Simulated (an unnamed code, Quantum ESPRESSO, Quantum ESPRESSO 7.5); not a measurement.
## honeycomb SiC, 1 layer: biaxial strain by an ASE script

How do the band edges of honeycomb SiC, 1 layer move against the vacuum when the sheet is stretched?

Calculated with Quantum ESPRESSO 7.5; plane-wave DFT, PBE, GBRV ultrasoft pseudopotentials (geometry by the unnamed code with PAW datasets; geometry under PBE).

## (1) The starting structure

The cell holds 2 atoms: 1 C and 1 Si. Its edges and angles: a = 3.100 Å, b = 3.100 Å, c = 15.000 Å, α = 90.0°, β = 90.0°, γ = 120.0°. It derives from SiC. Vacuum lies along c.

This sheet is a model structure: its symmetry is held, and its stability is not tested here.

## (2) Relaxation with the unnamed code

A relaxation in the unnamed code fixes the structure of this slab for the runs on it.

Contents of input.yaml:

```yaml
crystal:
  lattice:
    - [3.1, 0.0, 0.0]
    - [-1.55, 2.6846787517, 0.0]
    - [0.0, 0.0, 15.0]
  atoms:
    - { symbol: C, position: [0.6666666667, 0.3333333333, 0.5] }
    - { symbol: Si, position: [0.3333333333, 0.6666666667, 0.5] }
kpoints:
  mp_grid: { grid: [12, 12, 1] }
hamiltonian:
  xc: pbe
scf:
  occupations: { method: fermi_dirac, width: 0.05 }
  convergence: { dr2_threshold: 1.0e-08 }
efield:
  axis: 3
  dipole_correction: true
  ramp_position: 0.97
  ramp_width: 0.04
relax:
  f_tol: 0.01
  cell: { fix: [c, alpha, beta] }
output:
  write_potential: true
  write_density: true
  volumetric_format: npy
```

The run is started by

```
> dft run input.yaml --threads 2 --pin off --max-ram 4096MiB --backend cpu --events-out ev --progress --plain --runs-dir out
```

Numbers of over 12 decimals in the logs are rounded to 6 here.

The log of the run:

```text
Warning: relax.cell: scf.convergence.dr2_threshold = 1e-8 eV is looser than the 2e-10 eV advised for a relaxation that steers and ends on the stress (1e-10 eV for each atom of the cell: 2). What an SCF threshold leaves in a stress goes as its square root, and in the free energy as the threshold itself, and one threshold admits the most on a small cell: [figures from the program's tests cut] Set scf.convergence.dr2_threshold to 2e-10 eV or tighter. The threshold is an SCF's pass mark: one that does not reach it within its budget of iterations ends unconverged, or closes short of it on a stop that the run arms, and scf.convergence.dr2_threshold's page says what that costs each kind of run
Engine: dft, x86_64-unknown-linux-gnu
Pseudopotentials: kind: paw
Pseudopotential: C, paw, valence charge 4, recommended cutoff 420 eV (normal), C.paw
Pseudopotential: Si, paw, valence charge 4, recommended cutoff 420 eV (normal), Si.paw
Functional definition: PBE
  parameter kappa = 0.804
  parameter beta = 0.066725
  exchange = pbe_x(kappa = kappa, mu = beta*pi^2/3)
  correlation = pbe_c(beta = beta)
Crystal: 2 atoms, lattice volume = 124.838 Å³
Basis set: ecut = 420 eV, 2415 PW (Γ), exchange–correlation on 48×48×216 points (8 copies of the dense FFT grid, shifted against one another)
Bands: 8, of which v1, the nominal top of the filled ones, is band 4 counted from 1 (3 counted from 0)
Symmetry: 6 space group operations
k-points: 19 of 144 (time reversal used)
Non-local potential: C, projectors of the file, l = 0: 2, l = 1: 2, l = 2: 1
Non-local potential: Si, projectors of the file, l = 0: 2, l = 1: 2, l = 2: 2
PAW form: soft (Blöchl's): semilocal exchange-correlation on the pseudo side does not see the compensation charge
PAW one-centre angular grid: C, 110 points (default); XC on 64 Gauss nodes
PAW one-centre angular grid: Si, 110 points (default); XC on 64 Gauss nodes
Initial density: superposition of atomic densities (neutral atoms: chi_scale 0, normalization atom), corrected by the library's trained network
Initial wavefunctions: pseudopotential atomic-orbital guess
Functional: x = pbe(κ = 0.804, μ = 0.219515), c = pbe(β = 0.066725)
SCF iter   1: F=—  HF=-886.151459 eV  |F-HF|=—  |Δ(HF+E_count)|=         —  Δρ=1.37e-3  dr2=2.43e-3  ethr=1.77e-3  p=0.000 e·Å  D=6.90e-4 V/Å  ΔV_dip=-0.01 eV  dr2_dipole=3.69e-7  V_vac-E_F(+/−)=3.92/3.93 eV  ⟨swp⟩=7.3  Hψ=1505  notcnv=0
efield: sawtooth ramp at fractional position 0.9700 (set: `efield.ramp_position`, or a place that a band, a saddle search or an elastic batch's reference lends), width 0.0400; the density the first Hamiltonian is built on has a dipole p = 0.000 e·Å; the dipole correction subtracts the counter field D = 6.90e-4 V/Å, which shifts the + side's vacuum level by -0.01 eV against the − side's; the planar-averaged density in the ramp window peaks in size at 3.9e-5 e/Å³
preconditioner: auto → none  [insulator: Δε(μ)=2.532 eV  Ē_g=11.388 eV  σ=0.050 eV  W_gap=1.00  n_scr=8 (ndim 8)  ℏωp=9.4 eV  f_vac=0.687  D(μ)=0.00/eV (n_scr^D=0)  ε∞_Penn≈1.7]
SCF iter   2: F=—  HF=-886.152485 eV  |F-HF|=—  |Δ(HF+E_count)|=   1.03e-3  Δρ=6.37e-4  dr2=5.15e-4  ethr=3.04e-5  p=0.000 e·Å  D=1.74e-4 V/Å  ΔV_dip=-0.00 eV  dr2_dipole=1.33e-9  V_vac-E_F(+/−)=3.85/3.85 eV  ⟨swp⟩=2.7  Hψ=433  notcnv=0
SCF iter   3: F=—  HF=-886.153001 eV  |F-HF|=—  |Δ(HF+E_count)|=   5.16e-4  Δρ=4.59e-4  dr2=3.12e-4  ethr=6.44e-6  p=0.000 e·Å  D=2.78e-4 V/Å  ΔV_dip=-0.00 eV  dr2_dipole=2.85e-7  V_vac-E_F(+/−)=3.78/3.79 eV  ⟨swp⟩=2.1  Hψ=293  notcnv=0
SCF iter   4: F=—  HF=-886.152956 eV  |F-HF|=—  |Δ(HF+E_count)|=   4.48e-5  Δρ=9.77e-5  dr2=8.92e-6  ethr=3.90e-6  p=-0.000 e·Å  D=-3.14e-5 V/Å  ΔV_dip=0.00 eV  dr2_dipole=1.20e-8  V_vac-E_F(+/−)=3.79/3.79 eV  ⟨swp⟩=2.7  Hψ=251  notcnv=0
SCF iter   5: F=—  HF=-886.152984 eV  |F-HF|=—  |Δ(HF+E_count)|=   2.81e-5  Δρ=3.04e-5  dr2=2.40e-6  ethr=1.12e-7  p=0.000 e·Å  D=2.31e-4 V/Å  ΔV_dip=-0.00 eV  dr2_dipole=2.66e-7  V_vac-E_F(+/−)=3.79/3.79 eV  ⟨swp⟩=2.3  Hψ=260  notcnv=0
SCF iter   6: F=—  HF=-886.152984 eV  |F-HF|=—  |Δ(HF+E_count)|=   3.22e-7  Δρ=1.45e-5  dr2=8.97e-7  ethr=3.01e-8  p=-0.000 e·Å  D=-1.70e-4 V/Å  ΔV_dip=0.00 eV  dr2_dipole=1.50e-7  V_vac-E_F(+/−)=3.79/3.79 eV  ⟨swp⟩=2.2  Hψ=200  notcnv=0
SCF iter   7: F=—  HF=-886.152984 eV  |F-HF|=—  |Δ(HF+E_count)|=   1.59e-7  Δρ=3.84e-6  dr2=2.14e-8  ethr=1.12e-8  p=-0.000 e·Å  D=-7.29e-6 V/Å  ΔV_dip=0.00 eV  dr2_dipole=3.27e-10  V_vac-E_F(+/−)=3.79/3.79 eV  ⟨swp⟩=2.1  Hψ=189  notcnv=0
SCF iter   8: F=-886.152984 eV  HF=-886.152984 eV  |F-HF|=6.43e-11  |Δ(HF+E_count)|=   2.89e-8  Δρ=5.12e-7  dr2=3.92e-10  ethr=1.25e-10  p=0.000 e·Å  D=1.19e-6 V/Å  ΔV_dip=-0.00 eV  dr2_dipole=1.05e-11  V_vac-E_F(+/−)=3.79/3.79 eV  ⟨swp⟩=9.2  Hψ=829  notcnv=0
SCF 1 converged in 8 iterations: F = -886.152984 eV  dr2 = 3.92e-10
  greatest PAW one-centre occupation: 0.651 electrons in one spin orbital (limit 2), on the C atom at site 0 (counted from 0), in its partial waves of l = 0
relax step   1: F+E_penalty+E_count = -886.15298424 eV  Δ(F+E_penalty+E_count) = +0.000e0 eV  max|allowed force component| = 9.275e-6 eV/Å  Δτ_max = 0.0000 Å  P = -0.113 GPa  Ω = 124.838 Å³  fix = [c, alpha, beta]  reactions: c -0.001 GPa  (8 SCF iters, accepted)
Crystal: 2 atoms, lattice volume = 124.703 Å³
Initial density: handed on by an earlier stage of this run
Initial wavefunctions: those handed on with the density
iter 1 solved again at ethr=7.15e-7 eV; its pass at ethr=3.10e-3 eV (dr2=5.72e-5 eV) is discarded
SCF iter   1: F=—  HF=-886.153135 eV  |F-HF|=—  |Δ(HF+E_count)|=         —  Δρ=1.77e-4  dr2=5.82e-5  ethr=7.15e-7  p=0.000 e·Å  D=1.19e-6 V/Å  ΔV_dip=-0.00 eV  dr2_dipole=2.87e-11  V_vac-E_F(+/−)=3.80/3.80 eV  ⟨swp⟩=1.1  Hψ=1325  notcnv=0
efield: sawtooth ramp at fractional position 0.9700 (set: `efield.ramp_position`, or a place that a band, a saddle search or an elastic batch's reference lends), width 0.0400; the density the first Hamiltonian is built on has a dipole p = 0.000 e·Å; the dipole correction subtracts the counter field D = 1.19e-6 V/Å, which shifts the + side's vacuum level by -0.00 eV against the − side's; the planar-averaged density in the ramp window peaks in size at 3.5e-8 e/Å³
preconditioner: auto → none  [insulator: Δε(μ)=2.546 eV  Ē_g=11.386 eV  σ=0.050 eV  W_gap=1.00  n_scr=8 (ndim 8)  ℏωp=9.4 eV  f_vac=0.686  D(μ)=0.00/eV (n_scr^D=0)  ε∞_Penn≈1.7]
[...]
efield: sawtooth ramp at fractional position 0.9700 (set: `efield.ramp_position`, or a place that a band, a saddle search or an elastic batch's reference lends), width 0.0400; the density the first Hamiltonian is built on has a dipole p = -0.000 e·Å; the dipole correction subtracts the counter field D = -3.01e-6 V/Å, which shifts the + side's vacuum level by +0.00 eV against the − side's; the planar-averaged density in the ramp window peaks in size at 3.7e-8 e/Å³
preconditioner: auto → none  [insulator: Δε(μ)=2.549 eV  Ē_g=11.392 eV  σ=0.050 eV  W_gap=1.00  n_scr=8 (ndim 8)  ℏωp=9.4 eV  f_vac=0.686  D(μ)=0.00/eV (n_scr^D=0)  ε∞_Penn≈1.7]
SCF iter   2: F=—  HF=-886.153205 eV  |F-HF|=—  |Δ(HF+E_count)|=   6.56e-6  Δρ=8.08e-5  dr2=8.04e-6  ethr=7.52e-7  p=0.000 e·Å  D=1.35e-5 V/Å  ΔV_dip=-0.00 eV  dr2_dipole=3.56e-10  V_vac-E_F(+/−)=3.78/3.78 eV  ⟨swp⟩=2.0  Hψ=225  notcnv=0
SCF iter   3: F=—  HF=-886.153204 eV  |F-HF|=—  |Δ(HF+E_count)|=   1.01e-6  Δρ=1.88e-5  dr2=2.79e-7  ethr=1.00e-7  p=0.000 e·Å  D=2.13e-6 V/Å  ΔV_dip=-0.00 eV  dr2_dipole=3.80e-11  V_vac-E_F(+/−)=3.79/3.79 eV  ⟨swp⟩=2.2  Hψ=219  notcnv=0
SCF iter   4: F=-886.153204 eV  HF=-886.153204 eV  |F-HF|=6.00e-10  |Δ(HF+E_count)|=   1.04e-7  Δρ=3.08e-6  dr2=6.26e-9  ethr=1.25e-10  p=0.000 e·Å  D=1.31e-5 V/Å  ΔV_dip=-0.00 eV  dr2_dipole=3.43e-10  V_vac-E_F(+/−)=3.79/3.79 eV  ⟨swp⟩=7.9  Hψ=949  notcnv=0
SCF 3 converged in 4 iterations: F = -886.153204 eV  dr2 = 6.26e-9
  greatest PAW one-centre occupation: 0.652 electrons in one spin orbital (limit 2), on the C atom at site 0 (counted from 0), in its partial waves of l = 0
relax step   3: F+E_penalty+E_count = -886.15320384 eV  Δ(F+E_penalty+E_count) = -7.494e-5 eV  max|allowed force component| = 1.189e-4 eV/Å  Δτ_max = 0.0000 Å  P = +0.000 GPa  Ω = 124.566 Å³  energy of the carried Pulay correction = +7.594e-5 eV  fix = [c, alpha, beta]  reactions: c -0.000 GPa  (4 SCF iters, accepted)
Initial wavefunctions: pseudopotential atomic-orbital guess (no wavefunctions were taken with the density)
iter 1 solved again at ethr=2.36e-6 eV; its pass at ethr=3.10e-3 eV (dr2=1.89e-4 eV) is discarded
SCF iter   1: F=—  HF=-886.153133 eV  |F-HF|=—  |Δ(HF+E_count)|=         —  Δρ=5.11e-6  dr2=1.23e-8  ethr=2.36e-6  p=0.000 e·Å  D=1.31e-5 V/Å  ΔV_dip=-0.00 eV  dr2_dipole=3.45e-10  V_vac-E_F(+/−)=3.79/3.79 eV  ⟨swp⟩=3.2  Hψ=1932  notcnv=0
efield: sawtooth ramp at fractional position 0.9700 (set: `efield.ramp_position`, or a place that a band, a saddle search or an elastic batch's reference lends), width 0.0400; the density the first Hamiltonian is built on has a dipole p = 0.000 e·Å; the dipole correction subtracts the counter field D = 1.31e-5 V/Å, which shifts the + side's vacuum level by -0.00 eV against the − side's; the planar-averaged density in the ramp window peaks in size at 3.7e-8 e/Å³
eigensolver tolerance schedule: the retry pair's looser diagonalisation over-reported the residual by 15322.92 of it (diagonalisation noise at an unbounded share of the residual, at the tolerance the schedule requests for it); recorded, not acted on — ethr = c·dr2/N_el stays at c = 1.0e-1
preconditioner: auto → none  [insulator: Δε(μ)=2.544 eV  Ē_g=11.386 eV  σ=0.050 eV  W_gap=1.00  n_scr=8 (ndim 8)  ℏωp=9.4 eV  f_vac=0.686  D(μ)=0.00/eV (n_scr^D=0)  ε∞_Penn≈1.7]
SCF iter   2: F=—  HF=-886.153141 eV  |F-HF|=—  |Δ(HF+E_count)|=   7.46e-6  Δρ=2.82e-6  dr2=8.84e-9  ethr=1.25e-10  p=-0.000 e·Å  D=-2.69e-6 V/Å  ΔV_dip=0.00 eV  dr2_dipole=3.06e-10  V_vac-E_F(+/−)=3.79/3.79 eV  ⟨swp⟩=9.2  Hψ=1335  notcnv=0
SCF iter   3: F=-886.153141 eV  HF=-886.153141 eV  |F-HF|=6.49e-10  |Δ(HF+E_count)|=  8.86e-10  Δρ=1.63e-6  dr2=1.22e-9  ethr=1.10e-10  p=0.000 e·Å  D=7.48e-6 V/Å  ΔV_dip=-0.00 eV  dr2_dipole=3.22e-11  V_vac-E_F(+/−)=3.79/3.79 eV  ⟨swp⟩=6.5  Hψ=844  notcnv=0
SCF 4 converged in 3 iterations: F = -886.153141 eV  dr2 = 1.22e-9
relax step   4: F+E_penalty+E_count = -886.15314063 eV  Δ(F+E_penalty+E_count) = +6.322e-5 eV  max|allowed force component| = 9.047e-5 eV/Å  Δτ_max = 0.0000 Å  P = -0.001 GPa  Ω = 124.566 Å³  fix = [c, alpha, beta]  reactions: c -0.001 GPa  stress off target by 9.20e-4 GPa on what of the cell is left free  SCF on the basis re-selected at this cell (its energy is not comparable with the rows above)  (3 SCF iters)
basis re-selected at this cell: Δ(F+E_penalty+E_count) = +6.322e-5 eV, ΔP = -0.001 GPa vs the last step (what re-selecting the basis moved, of the pressure what is left beyond the Pulay correction that the steps carried, after the strain that the cell walked since its last selection, with what the two solves' SCF thresholds leave and, on support functions, any second-order correction that the steps lacked; it is no m [...]
WARN: The output density's exchange-correlation potential varies sharply where the density is thin. Do not read a vacuum level from v_tot or v_xc, or from such a field of the output density. On a cell that repeats whose density bears no net charge and no dipole along the vacuum's axis use v_es (v_loc + v_h of the components); under efield.dipole_correction with no amplitude use v_es + v_field, which holds any externa [...]
SCF converged after 3 iterations
Free energy (F): -886.153141 eV
Harris-Foulkes:  -886.153141 eV  (|F-HF|=6.49e-10)
Internal energy: -886.153141 eV  (E = F + TS)
E sigma→0 (E₀):  -886.153141 eV
Fermi energy:    -1.357854 eV
Dipole field:    D = -0.000002 V/Å  (p = -0.000002 e·Å, saw-weighted, corrected)
Work function:   Φ+ = 3.7855 eV   Φ− = 3.7855 eV
Levels:          The Fermi level and band energies are counted from a zero that moves with the ramp; work functions are not
--- Per-component energies (eV) ---
  E_band       = -65.680290
  E_kinetic    = 131.424243
  E_local      = -1462.097407  (includes V_loc(G=0)·N_el)
  E_nonlocal   = 52.681546
  E_hartree    = 663.913533
  E_xc         = -103.405839
  E_vxc        = -106.393059  (∫ρ·V_xc dr)
  E_paw        = -612.031740  (= ΣΔE_a)
  E_vpaw       = -9.122816  (= ΣTr[D̂ρ^β])
  E_aug_tail   = 0.000014  (compensation charges beyond the density's cutoff)
  E_efield     = 0.000000  (sawtooth field / dipole correction)
  E_vefield    = 0.000003  (∫n·V_field dr)
  E_ewald      = 443.362509
  E_smearing   = -0.000000  (= −TS)
  E_closure    = 0.000000  (closes the sum)
  Σ components = -886.153141   (vs F -886.153141, Δ=0.00e0)
--- Forces (eV/Å), atoms counted from 1 ---
  atom   1  C      0.00000000     0.00000000     0.00009979
  atom   2  Si     0.00000000    -0.00000000    -0.00008114
  max |Σ_I F_I| component: 1.86e-5 eV/Å
--- Stress (GPa, compression-positive) ---
       -0.000920       0.000000       0.000000
        0.000000      -0.000920      -0.000000
        0.000000      -0.000000      -0.001041
  P = ⅓ Tr σ = -0.0010 GPa (-0.010 kbar)
--- Band table (eV; the first three rows and the last of 19) ---
  k-point 0: bands = ["-16.2881", "-6.3632", "-3.9361", "-3.9361", "0.4577", "2.2030", "2.5300", "3.8638"]
  k-point 1: bands = ["-16.1740", "-6.2435", "-4.4377", "-4.0718", "0.6477", "2.3293", "2.6894", "4.0108"]
  k-point 2: bands = ["-15.8354", "-5.8886", "-5.6399", "-4.4080", "1.0869", "2.6760", "3.0521", "3.7707"]
  k-point 18: bands = ["-12.7490", "-9.8703", "-8.2552", "-2.6027", "-0.0442", "4.3112", "4.6194", "6.2012"]
--- Relaxed structure (3 steps of the walk, 3 accepted, 1 SCFs on fresh bases) ---
  F+E_penalty+E_count = -886.15314063 eV   max|allowed force component| = 9.047e-5 eV/Å   (the final SCF, on the basis selected at the relaxed cell)
  cell:  # Å, volume = 124.5660 Å³
    - [3.096627, -1.2483654534664755e-19, 0]
    - [-1.548313, 2.681757, 0]
    - [0, 0, 15.0]
  atoms:
    - { symbol: C, position: [0.666667, 0.333333, 0.500000] }
    - { symbol: Si, position: [0.333333, 0.666667, 0.500000] }
```

The job ended after 2.6 s (2 threads of Intel Xeon 6975P-C (Granite Rapids), shared host; peak memory 0.42 GiB).

Step by step:

| step | energy less that of the first step (eV) | largest force component (eV/Å) | pressure (GPa) | volume (Å³) |
| --- | --- | --- | --- | --- |
| 1 | 0.0000 | 0.0000 | -0.11 | 124.84 |
| 2 | -0.0001 | 0.0000 | -0.06 | 124.70 |
| 3 | -0.0002 | 0.0001 | 0.00 | 124.57 |
| 4* | -0.0002 | 0.0001 | 0.00 | 124.57 |

Relaxation steps marked * repeat the geometry before them on a plane-wave basis chosen anew for their cell, so energy and pressure can jump there.

Forces are held to the 6 operations that the run works with; a distortion that breaks them can't arise in this run.

| cell as run | before | after | change |
| --- | --- | --- | --- |
| a (Å) | 3.100 | 3.097 | -0.1 % |
| b (Å) | 3.100 | 3.097 | -0.1 % |

Final coordinates:

```cif
data_structure
_symmetry_space_group_name_H-M 'P 1'
_symmetry_Int_Tables_number 1
_cell_length_a 3.0966
_cell_length_b 3.0966
_cell_length_c 15.0000
_cell_angle_alpha 90.000
_cell_angle_beta 90.000
_cell_angle_gamma 120.000
_cell_volume 124.57
loop_
_atom_site_label
_atom_site_type_symbol
_atom_site_fract_x
_atom_site_fract_y
_atom_site_fract_z
_atom_site_occupancy
C1 C 0.66667 0.33333 0.50000 1
Si2 Si 0.33333 0.66667 0.50000 1
```

Read from the output:

```
free energy                                                      : -886.1531 eV
Fermi energy                                                     : -1.358 eV
gap by band count                                                : 2.544 eV
symmetry operations                                              : 6
dipole along the normal                                          : -1.51e-6 e·Å
vacuum level at the upper face over a Fermi level inside the gap : 3.785 eV
vacuum level at the lower face over a Fermi level inside the gap : 3.785 eV
```

[end of part 1 of 2]

[Logs are printed without paths, hosts, clocks, repeated set-up lines and the standing remarks that a program may print on its own settings, such as how far it seeks lower states.]

[Hosts, paths, dates, database ids (printed as entryN), source tags and the programs' standing remarks are cut or masked in the printed files.]

[Maps of the electrostatic potential energy from the unnamed code leave out the sawtooth potential of an applied field or a dipole correction, so their vacuum need not be flat; planar profiles and work functions include it.]
